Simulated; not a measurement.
# Random alloy of the zinc-blende GaP-InP line, x = 0.375 (64 atoms) under strain: runs compared

How stiff is random alloy of the zinc-blende GaP-InP line, x = 0.375 (64 atoms), and how do its levels respond to strain?

Computed with an electronic-structure code: Kohn-Sham DFT, PBE, PAW (set soft_2), plane waves.

**1. The cell as built**

The cell holds 64 atoms: 20 Ga, 32 P and 12 In. Its edges and angles: a = 11.357 Å, b = 11.357 Å, c = 11.357 Å, α = 90.0°, β = 90.0°, γ = 90.0°. It derives from GaP (zinc-blende GaP-InP) and InP, repeated 2×2×2. Zinc-blende GaP-InP: 64 atoms, 12 of 32 Ga sites given to In at random, cell and internal coordinates interpolated linearly between the end members (Vegard's rule); not relaxed, displaced by a Gaussian of 0.02 Å. Lattice constants are starting values near those of PBE.

What the set-up can't give: The Brillouin zone is sampled at Γ only.

**2. The reference run**

The reference is a single point at the end of the relaxation.

Every strained cell starts from the geometry of this run, and its atoms are relaxed with the cell held.

Its input, with most atom lines left out:

```yaml
crystal:
  lattice:
    - [11.35984, -0.00474, 0.00213]
    - [-0.00474, 11.35975, 0.00136]
    - [0.00213, 0.00136, 11.35936]
  atoms:
    - { symbol: Ga, position: [0.99785, 0.00017, 0.99682] }
    - { symbol: P, position: [0.12625, 0.12354, 0.11054] }
    - { symbol: In, position: [0.00067, 0.24976, 0.25006] }
    - { symbol: P, position: [0.1241, 0.37791, 0.38952] }
    - { symbol: In, position: [0.25021, 4.0e-05, 0.25035] }
    - { symbol: P, position: [0.37374, 0.14173, 0.37272] }
    - { symbol: Ga, position: [0.25478, 0.24694, 0.99685] }
    [... atom lines 8 to 64 left out ...]
kpoints:
  mp_grid: { grid: [1, 1, 1] }
hamiltonian:
  xc: pbe
scf:
  occupations: { method: fixed }
output:
  forces: true
  stress: true
  populations: true
  dos:
    method: { smearing: { sigma: 0.15 } }
    de: 0.1
    projected: { site_lists: { Ga: [Ga], In: [In], P: [P] } }
  eigenvalues: true
  write_density: true
  write_potential: true
  volumetric_format: npy
  elf: true
```

```
free energy per atom   : -2609.9011 eV/atom
r.m.s. force component : 0.00176 eV/Å
pressure               : 0.001 GPa
```

Filled and empty levels are parted by 0.950 eV at Γ alone; the mesh holds the band edges only if they fold onto it, so the gap at this level can be narrower or closed, while semilocal functionals tend to narrow gaps against experiment.

**3. The runs**

Each row is one run, on 4 threads of Intel Xeon 6975P-C (Granite Rapids), shared host. The free energy is the program's total, comparable only between runs with the same functional, potentials and atoms.

| run | atoms | outcome | ionic steps, all passes | free energy (eV) | time | host memory (GiB) |
| --- | --- | --- | --- | --- | --- | --- |
| Single point at the start | 64 | converged | - | -167029.969 | 12 s | 1.8 |
| Cell and atoms relaxed | 64 | converged | 5 | -167033.668 | 24 s | 1.9 |
| Single point at the relaxed geometry | 64 | converged | - | -167033.668 | 9.8 s | 1.9 |
| Volume -3 % | 64 | converged | 2 | -167033.359 | 12 s | 1.9 |
| Volume +3 % | 64 | converged | 2 | -167033.391 | 13 s | 2.0 |
| Volume -6 % | 64 | converged | 2 | -167032.370 | 13 s | 1.8 |
| Volume +6 % | 64 | converged | 2 | -167032.628 | 15 s | 2.0 |
| Volume -10 % | 64 | converged | 2 | -167029.761 | 14 s | 1.8 |
| Stretched by 1 % along x | 64 | converged | 2 | -167033.618 | 13 s | 1.9 |
| Compressed by 1 % along x | 64 | converged | 2 | -167033.618 | 13 s | 1.9 |
| Sheared by 2 % in xy | 64 | converged | 3 | -167033.568 | 21 s | 1.9 |

In some runs the program notes that the SCF threshold is loose for the stress.

**4. Pressure against volume**

Atoms are relaxed at each volume, in the scaled cell.

| volume change (%) | volume (Å³/atom) | energy change (meV/atom) | pressure (GPa) | largest move on relaxing (Å) | bonds | gap (eV) |
| --- | --- | --- | --- | --- | --- | --- |
| -10 | 20.614 | 61.04 | 9.41 | 0.02 | 128 | 1.46 |
| -6 | 21.530 | 20.27 | 5.01 | 0.01 | 128 | 1.35 |
| -3 | 22.217 | 4.82 | 2.32 | 0.00 | 128 | 1.15 |
| +0 | 22.904 | 0.00 | 0.00 | - | 128 | 0.950 |
| +3 | 23.591 | 4.32 | -1.96 | 0.00 | 128 | 0.751 |
| +6 | 24.278 | 16.24 | -3.59 | 0.01 | 128 | 0.567 |

**5. Uniaxial strain and shear**

Stress (GPa, compression positive) less that of the relaxed cell, atoms relaxed:

| strain | xx | yy | zz | xy | energy change (meV/atom) |
| --- | --- | --- | --- | --- | --- |
| stretched by 1 % along x | -1.095 | -0.493 | -0.493 | 0.004 | 0.78 |
| compressed by 1 % along x | 1.116 | 0.533 | 0.533 | -0.004 | 0.77 |
| sheared by 2 % in xy | 0.025 | 0.025 | 0.004 | -1.091 | 1.55 |

**6. Outcome**

The bulk modulus, from the slope of pressure against ln V over the three points nearest the relaxed volume, is 71.4 GPa; a quadratic over all points gives a pressure derivative of about 4.8. The gap goes from 1.46 eV at the smallest volume to 0.567 eV at the largest, -5.7 eV per unit of ln V by a straight line, on the run's k-points. In the Cartesian axes of the cell, finite differences give C11 = 111, C12 = 51.3, C13 = 51.3 and C66 = 54.6 GPa (the shear of 2 % is the engineering strain, εxy = 0.01). The mean of C11, C12 and C13, which equals the bulk modulus in a cubic or isotropic solid, is 71.0 GPa: it agrees with the bulk modulus within 10 %.

**Limits.** Strains are finite and relaxations stop at the force tolerance of the input, which can leave moduli too stiff; they are those of a static cell at zero temperature. Volumes are changed with the cell's shape held, so in an anisotropic solid the modulus lies over the one under free hydrostatic load. The program notes that the SCF threshold of the relaxations is loose for the stress. The host structure and its lattice constant were typed by rule, without a check against the phase diagram.

The DFT runs together took 2.7 min of wall time.

[Logs are printed without paths, hosts, clocks, repeated set-up lines and the standing remarks that a program may print on its own settings, such as how far it seeks lower states.]

[Hosts, paths, dates, database ids (printed as entryN), source tags and the programs' standing remarks are cut or masked in the printed files.]
